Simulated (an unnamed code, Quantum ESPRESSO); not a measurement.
# STM maps of Ta2CS2 MXene, 1 layer, part 2 of 4

What would a tunnelling microscope show on Ta2CS2 MXene, 1 layer at either bias?

Quantum ESPRESSO 7.5; plane-wave DFT, LDA, GBRV ultrasoft pseudopotentials; geometry and cross-check by the unnamed code with PAW datasets.

So far. Step 2 (Geometry from the unnamed code): The relaxation lowers the energy by 79 meV an atom.

## Step 3: Ground state

Both faces are alike, so no dipole correction is needed.

Level of this step: plane-wave DFT, LDA, GBRV ultrasoft pseudopotentials (Quantum ESPRESSO 7.5).

The input, scf.in:

```
&control
  prefix = 'scf'
  outdir = './out'
  pseudo_dir = './pseudo'
  calculation = 'scf'
  tprnfor = .true.
/
&system
  ibrav = 0
  nat = 5
  ntyp = 3
  ecutwfc = 40
  ecutrho = 200
  occupations = 'smearing'
  smearing = 'gaussian'
  degauss = 0.01
/
&electrons
  conv_thr = 1e-07
  mixing_beta = 0.4
  electron_maxstep = 120
  mixing_mode = 'local-TF'
/
ATOMIC_SPECIES
  S   32.0600  s_lda_v1.4.uspp.F.UPF
  Ta  180.9479  ta_lda_v1.uspp.F.UPF
  C   12.0110  c_lda_v1.2.uspp.F.UPF
CELL_PARAMETERS angstrom
  3.22607999997639 0.00000000000000 0.00000000000000
  -1.61303999998819 2.79386723462045 0.00000000000000
  0.00000000000000 0.00000000000000 22.11639807580000
ATOMIC_POSITIONS crystal
  S   0.333333333333 0.666666666667 0.371156468407
  Ta  0.666666666667 0.333333333333 0.445661094943
  C   -0.000000000000 0.000000000000 0.500000000000
  Ta  0.333333333333 0.666666666667 0.554338905057
  S   0.666666666667 0.333333333333 0.628843531593
K_POINTS automatic
  12 12 1 0 0 0
```

Launch:

```console
OMP_NUM_THREADS=1 mpirun -n 4 pw.x -nk 4 -in scf.in > scf.out
```

The log of the run:

```text
Program PWSCF v.7.5 starts
[citation notice left out]

     Parallel version (MPI & OpenMP), running on       4 processor cores
     Number of MPI processes:                 4
     Threads/MPI process:                     1

     MPI processes distributed on     1 nodes
[...]
Current dimensions of program PWSCF are:
     Max number of different atomic species (ntypx) = 10
     Max number of k-points (npk) =  40000
     Max angular momentum in pseudopotentials (lmaxx) =  4
     Message from routine setup:
     using ibrav=0 with symmetry is DISCOURAGED, use correct ibrav instead

     K-points division:     npool     =       4
     Subspace diagonalization in iterative solution of the eigenvalue problem:
     a serial algorithm will be used

     G-vector sticks info
     --------------------
     sticks:   dense  smooth     PW     G-vecs:    dense   smooth      PW
     Sum         511     421    121                64275    46093    7797

     Using Slab Decomposition

     bravais-lattice index     =            0
     lattice parameter (alat)  =       6.0964  a.u.
     unit-cell volume          =    1345.2156 (a.u.)^3
     number of atoms/cell      =            5
     number of atomic types    =            3
     number of electrons       =        42.00
     number of Kohn-Sham states=           25
     kinetic-energy cutoff     =      40.0000  Ry
     charge density cutoff     =     200.0000  Ry
     scf convergence threshold =      1.0E-07
     mixing beta               =       0.4000
     number of iterations used =            8  local-TF  mixing
     Exchange-correlation= SLA  PZ   NOGX NOGC
                           (   1   1   0   0   0   0   0)

     celldm(1)=   6.096408  celldm(2)=   0.000000  celldm(3)=   0.000000
     celldm(4)=   0.000000  celldm(5)=   0.000000  celldm(6)=   0.000000

     crystal axes: (cart. coord. in units of alat)
               a(1) = (   1.000000   0.000000   0.000000 )
               a(2) = (  -0.500000   0.866025   0.000000 )
               a(3) = (   0.000000   0.000000   6.855502 )

     reciprocal axes: (cart. coord. in units 2 pi/alat)
               b(1) = (  1.000000  0.577350 -0.000000 )
               b(2) = (  0.000000  1.154701  0.000000 )
               b(3) = (  0.000000 -0.000000  0.145868 )

     PseudoPot. # 1 for S  read from file:
     ./pseudo/s_lda_v1.4.uspp.F.UPF
     Pseudo is Ultrasoft + core correction, Zval =  6.0
     Generated by new atomic code, or converted to UPF format
     Using radial grid of  907 points,  6 beta functions with:
                l(1) =   0
                l(2) =   0
                l(3) =   1
                l(4) =   1
                l(5) =   2
                l(6) =   2
     Q(r) pseudized with  8 coefficients,  rinner =    1.300   1.300   1.300
                                                       1.300   1.300

     PseudoPot. # 2 for Ta read from file:
     ./pseudo/ta_lda_v1.uspp.F.UPF
     Pseudo is Ultrasoft + core correction, Zval = 13.0
     Generated by new atomic code, or converted to UPF format
     Using radial grid of  921 points,  7 beta functions with:
                l(1) =   0
                l(2) =   0
                l(3) =   1
                l(4) =   1
                l(5) =   2
                l(6) =   2
                l(7) =   3
     Q(r) pseudized with  6 coefficients,  rinner =    1.300   1.300   1.300
                                                       1.300   1.300   1.300
                                                       1.300

     PseudoPot. # 3 for C  read from file:
     ./pseudo/c_lda_v1.2.uspp.F.UPF
     Pseudo is Ultrasoft + core correction, Zval =  4.0
     Generated by new atomic code, or converted to UPF format
     Using radial grid of  721 points,  4 beta functions with:
                l(1) =   0
                l(2) =   0
                l(3) =   1
                l(4) =   1
     Q(r) pseudized with  8 coefficients,  rinner =    1.100   1.100   1.100

     atomic species   valence    mass     pseudopotential
     S                 6.00    32.06000     S ( 1.00)
     Ta               13.00   180.94790     Ta( 1.00)
     C                 4.00    12.01100     C ( 1.00)

     12 Sym. Ops., with inversion, found

   Cartesian axes

     site n.     atom                  positions (alat units)
         1        S      tau(   1) = (  -0.0000000   0.5773503   2.5444639  )
         2        Ta     tau(   2) = (   0.5000000   0.2886751   3.0552306  )
         3        C      tau(   3) = (   0.0000000   0.0000000   3.4277510  )
         4        Ta     tau(   4) = (  -0.0000000   0.5773503   3.8002715  )
         5        S      tau(   5) = (   0.5000000   0.2886751   4.3110381  )

     number of k points=    19  Gaussian smearing, width (Ry)=  0.0100
                       cart. coord. in units 2pi/alat
        k(    1) = (   0.0000000   0.0000000   0.0000000), wk =   0.0138889
        k(    2) = (   0.0000000   0.0962250   0.0000000), wk =   0.0833333
        k(    3) = (   0.0000000   0.1924501   0.0000000), wk =   0.0833333
        k(    4) = (   0.0000000   0.2886751   0.0000000), wk =   0.0833333
        k(    5) = (   0.0000000   0.3849002   0.0000000), wk =   0.0833333
        k(    6) = (   0.0000000   0.4811252   0.0000000), wk =   0.0833333
        k(    7) = (   0.0000000  -0.5773503   0.0000000), wk =   0.0416667
        k(    8) = (   0.0833333   0.1443376   0.0000000), wk =   0.0833333
        k(    9) = (   0.0833333   0.2405626   0.0000000), wk =   0.1666667
        k(   10) = (   0.0833333   0.3367877   0.0000000), wk =   0.1666667
[...]
k(   19) = (   0.3333333   0.5773503   0.0000000), wk =   0.0277778

     Dense  grid:    64275 G-vectors     FFT dimensions: (  27,  27, 192)

     Smooth grid:    46093 G-vectors     FFT dimensions: (  25,  25, 180)

     Initial potential from superposition of free atoms

     starting charge      41.9981, renormalised to      42.0000

     negative rho (up, down):  1.772E-01 0.000E+00
     Starting wfcs are   38 randomized atomic wfcs

     Self-consistent Calculation

     iteration #  1     ecut=    40.00 Ry     beta= 0.40
     Davidson diagonalization with overlap
     ethr =  1.00E-02,  avg # of iterations =  2.0

     negative rho (up, down):  1.776E-01 0.000E+00

     total energy              =    -343.91703650 Ry
     estimated scf accuracy    <       0.78541340 Ry

     iteration #  2     ecut=    40.00 Ry     beta= 0.40
[...]
negative rho (up, down):  1.808E-01 0.000E+00

[...]
total energy              =    -343.84743653 Ry
     estimated scf accuracy    <       0.28811660 Ry

     iteration #  3     ecut=    40.00 Ry     beta= 0.40
[...]
negative rho (up, down):  1.854E-01 0.000E+00

[...]
total energy              =    -343.90500004 Ry
     estimated scf accuracy    <       0.04874827 Ry

     iteration #  4     ecut=    40.00 Ry     beta= 0.40
[...]
negative rho (up, down):  1.932E-01 0.000E+00

[...]
total energy              =    -343.90434814 Ry
     estimated scf accuracy    <       0.03043773 Ry

     iteration #  5     ecut=    40.00 Ry     beta= 0.40
[...]
negative rho (up, down):  1.882E-01 0.000E+00

[...]
total energy              =    -343.90710344 Ry
     estimated scf accuracy    <       0.01013435 Ry

     iteration #  6     ecut=    40.00 Ry     beta= 0.40
[...]
negative rho (up, down):  1.873E-01 0.000E+00

[...]
total energy              =    -343.90809447 Ry
     estimated scf accuracy    <       0.00554301 Ry

     iteration #  7     ecut=    40.00 Ry     beta= 0.40
[...]
negative rho (up, down):  1.873E-01 0.000E+00

[...]
total energy              =    -343.90872866 Ry
     estimated scf accuracy    <       0.00147301 Ry

     iteration #  8     ecut=    40.00 Ry     beta= 0.40
[...]
negative rho (up, down):  1.865E-01 0.000E+00

[...]
total energy              =    -343.90846334 Ry
     estimated scf accuracy    <       0.00110461 Ry

     iteration #  9     ecut=    40.00 Ry     beta= 0.40
[...]
negative rho (up, down):  1.885E-01 0.000E+00

[...]
total energy              =    -343.90836103 Ry
     estimated scf accuracy    <       0.00052725 Ry

     iteration # 10     ecut=    40.00 Ry     beta= 0.40
[...]
c_bands:  1 eigenvalues not converged
[...]
negative rho (up, down):  1.901E-01 0.000E+00

[...]
total energy              =    -343.90844290 Ry
     estimated scf accuracy    <       0.00056761 Ry

     iteration # 11     ecut=    40.00 Ry     beta= 0.40
[...]
negative rho (up, down):  1.895E-01 0.000E+00

[...]
total energy              =    -343.90848986 Ry
     estimated scf accuracy    <       0.00007321 Ry

     iteration # 12     ecut=    40.00 Ry     beta= 0.40
[...]
negative rho (up, down):  1.883E-01 0.000E+00

[...]
total energy              =    -343.90851200 Ry
     estimated scf accuracy    <       0.00003486 Ry

     iteration # 13     ecut=    40.00 Ry     beta= 0.40
[...]
negative rho (up, down):  1.884E-01 0.000E+00

[...]
total energy              =    -343.90851798 Ry
     estimated scf accuracy    <       0.00002347 Ry

     iteration # 14     ecut=    40.00 Ry     beta= 0.40
[...]
negative rho (up, down):  1.884E-01 0.000E+00

[...]
total energy              =    -343.90852082 Ry
     estimated scf accuracy    <       0.00000090 Ry

     iteration # 15     ecut=    40.00 Ry     beta= 0.40
[...]
negative rho (up, down):  1.883E-01 0.000E+00

[...]
total energy              =    -343.90852160 Ry
     estimated scf accuracy    <       0.00000099 Ry

     iteration # 16     ecut=    40.00 Ry     beta= 0.40
[...]
negative rho (up, down):  1.883E-01 0.000E+00

[...]
total energy              =    -343.90852160 Ry
     estimated scf accuracy    <       0.00000032 Ry

     iteration # 17     ecut=    40.00 Ry     beta= 0.40
[...]
negative rho (up, down):  1.883E-01 0.000E+00

[...]
total energy              =    -343.90852158 Ry
     estimated scf accuracy    <       0.00000017 Ry

     iteration # 18     ecut=    40.00 Ry     beta= 0.40
[...]
negative rho (up, down):  1.883E-01 0.000E+00

[...]
End of self-consistent calculation

          k = 0.0000 0.0000 0.0000 (  5713 PWs)   bands (ev):

   -66.8305 -66.7935 -33.6018 -33.2032 -33.2032 -33.1454 -33.1364 -33.1364
   -12.8772 -12.2384 -10.1524  -5.6591  -3.1301  -3.1301  -2.3767  -0.5850
    -0.3597  -0.3597   1.0953   1.0953   1.3901   1.6248   1.6248   3.4922
     3.4923

          k = 0.0000 0.0962 0.0000 (  5735 PWs)   bands (ev):

   -66.8284 -66.7926 -33.5936 -33.2460 -33.2136 -33.1629 -33.1397 -33.1340
   -12.7469 -12.1569 -10.1465  -5.4947  -3.4771  -3.0663  -2.0426  -1.2000
    -0.3278  -0.2103   0.3870   0.6178   1.1636   2.0011   2.0550   3.4654
     3.6787

          k = 0.0000 0.1925 0.0000 (  5713 PWs)   bands (ev):

   -66.8227 -66.7901 -33.5732 -33.3390 -33.2401 -33.2296 -33.1498 -33.1272
   -12.3808 -11.9296 -10.1321  -5.0429  -3.8928  -2.9227  -2.0989  -1.7161
    -0.9231  -0.3859  -0.1759   0.2203   0.6537   2.3010   2.4365   3.5100
     4.1654

          k = 0.0000 0.2887 0.0000 (  5729 PWs)   bands (ev):

   -66.8147 -66.7871 -33.5603 -33.4516 -33.3030 -33.2747 -33.1658 -33.1315
   -11.8579 -11.6079 -10.0951  -4.6119  -3.9595  -2.8413  -2.8270  -2.3498
    -1.4871  -0.5839  -0.4848   0.0272   0.1504   2.7102   2.8788   3.4398
     4.3448

          k = 0.0000 0.3849 0.0000 (  5750 PWs)   bands (ev):

   -66.8060 -66.7846 -33.5987 -33.5427 -33.3329 -33.3075 -33.1830 -33.1454
   -11.3401 -11.2768  -9.9478  -4.9055  -3.6623  -3.1791  -2.9275  -2.8653
    -2.0231  -0.6602  -0.6503  -0.4562   0.1557   3.2148   3.3791   3.5703
     4.7739

          k = 0.0000 0.4811 0.0000 (  5746 PWs)   bands (ev):

   -66.7988 -66.7836 -33.6662 -33.5959 -33.3307 -33.3168 -33.1960 -33.1650
   -11.1233 -10.9392  -9.6187  -5.5617  -3.9106  -3.0990  -2.9607  -2.8170
    -2.3742  -0.8360  -0.6865  -0.5868   0.2230   3.1610   4.0684   4.3004
     4.9646

[...]
the Fermi energy is     1.7361 ev

!    total energy              =    -343.90852156 Ry
     estimated scf accuracy    <       0.00000004 Ry
     smearing contrib. (-TS)   =      -0.00126260 Ry
     internal energy E=F+TS    =    -343.90725896 Ry

     The total energy is F=E-TS. E is the sum of the following terms:
     one-electron contribution =   -2446.06287435 Ry
     hartree contribution      =    1223.94883276 Ry
     xc contribution           =    -104.65944364 Ry
     ewald contribution        =     982.86622627 Ry

     convergence has been achieved in  18 iterations

     negative rho (up, down):  1.883E-01 0.000E+00

     Forces acting on atoms (cartesian axes, Ry/au):

     atom    1 type  1   force =    -0.00000000   -0.00000000    0.02179288
     atom    2 type  2   force =     0.00000000    0.00000000    0.00873480
     atom    3 type  3   force =     0.00000000    0.00000000    0.00000000
     atom    4 type  2   force =    -0.00000000   -0.00000000   -0.00873480
     atom    5 type  1   force =     0.00000000    0.00000000   -0.02179288

     Total force =     0.033203     Total SCF correction =     0.000806

[...]
=------------------------------------------------------------------------------=
   JOB DONE.
=------------------------------------------------------------------------------=
```

This step gave:

```
free energy             : -4679.1138 eV
energy at zero smearing : -4679.1052 eV
Fermi energy            : 1.736 eV
```

## Step 4: Potential by pp.x

The electrostatic potential (plot_num = 11) is written and averaged over planes.

The input, pot.in:

```
&inputpp
  prefix = 'scf'
  outdir = './out'
  filplot = 'pot.dat'
  plot_num = 11
/
```

Launch:

```console
OMP_NUM_THREADS=1 mpirun -n 4 pp.x -in pot.in > pot.out
```

The log of the run:

```text
[banner, memory and clock lines left out]
Program POST-PROC v.7.5 starts

          URL

     ./out/scf.save/

     IMPORTANT: XC functional enforced from input :
     Exchange-correlation= PZ
                           (   1   1   0   0   0   0   0)
     Any further DFT definition will be discarded
     Please, verify this is what you really want

     negative rho (up, down):  1.883E-01 0.000E+00

     Calling punch_plot, plot_num =  11
     Writing data to file  pot.dat
     Message from routine chdens:
     namelist plot not found or invalid, exiting
```

This step gave:

- work function of the upper face: 5.542 eV
- slope of the potential above: 4.29e-5 eV/Å
- upper vacuum line continued to the top atoms, over the Fermi level: 5.542 eV
- work function of the lower face: 5.542 eV
- slope of the potential below: -3.50e-5 eV/Å
- lower vacuum line continued to the bottom atoms, over the Fermi level: 5.542 eV

Electrostatic potential energy of an electron; zero at the Fermi level. The potential energy, planar mean by z:

| z (Å) | potential energy, planar mean (eV) |
| --- | --- |
| 0 | 5.54 |
| 1 | 5.54 |
| 2 | 5.54 |
| 3 | 5.54 |
| 4 | 5.54 |
| 5 | 5.54 |
| 6 | 5.50 |
| 7 | 4.45 |
| 8 | -11.0 |
| 9 | -5.36 |
| 10 | -7.57 |
| 11 | -10.3 |
| 12 | -7.64 |
| 13 | -5.76 |
| 14 | -12.6 |
| 15 | 3.96 |
| 16 | 5.48 |
| 17 | 5.54 |
| 18 | 5.54 |
| 19 | 5.54 |
| 20 | 5.54 |
| 21 | 5.54 |
| 22 | 5.54 |

The vacuum is flat to 0.1 meV/Å, so its level is well defined. Inside the slab the curve depends on the local part of the pseudopotentials; only the vacuum level has a meaning of its own.

(Part 2 of 4 ends here.)

[Logs are printed without paths, hosts, clocks, repeated set-up lines and the standing remarks that a program may print on its own settings, such as how far it seeks lower states.]

[Hosts, paths, dates, database ids (printed as entryN), source tags and the programs' standing remarks are cut or masked in the printed files.]

[Maps of the electrostatic potential energy from the unnamed code leave out the sawtooth potential of an applied field or a dipole correction, so their vacuum need not be flat; planar profiles and work functions include it.]
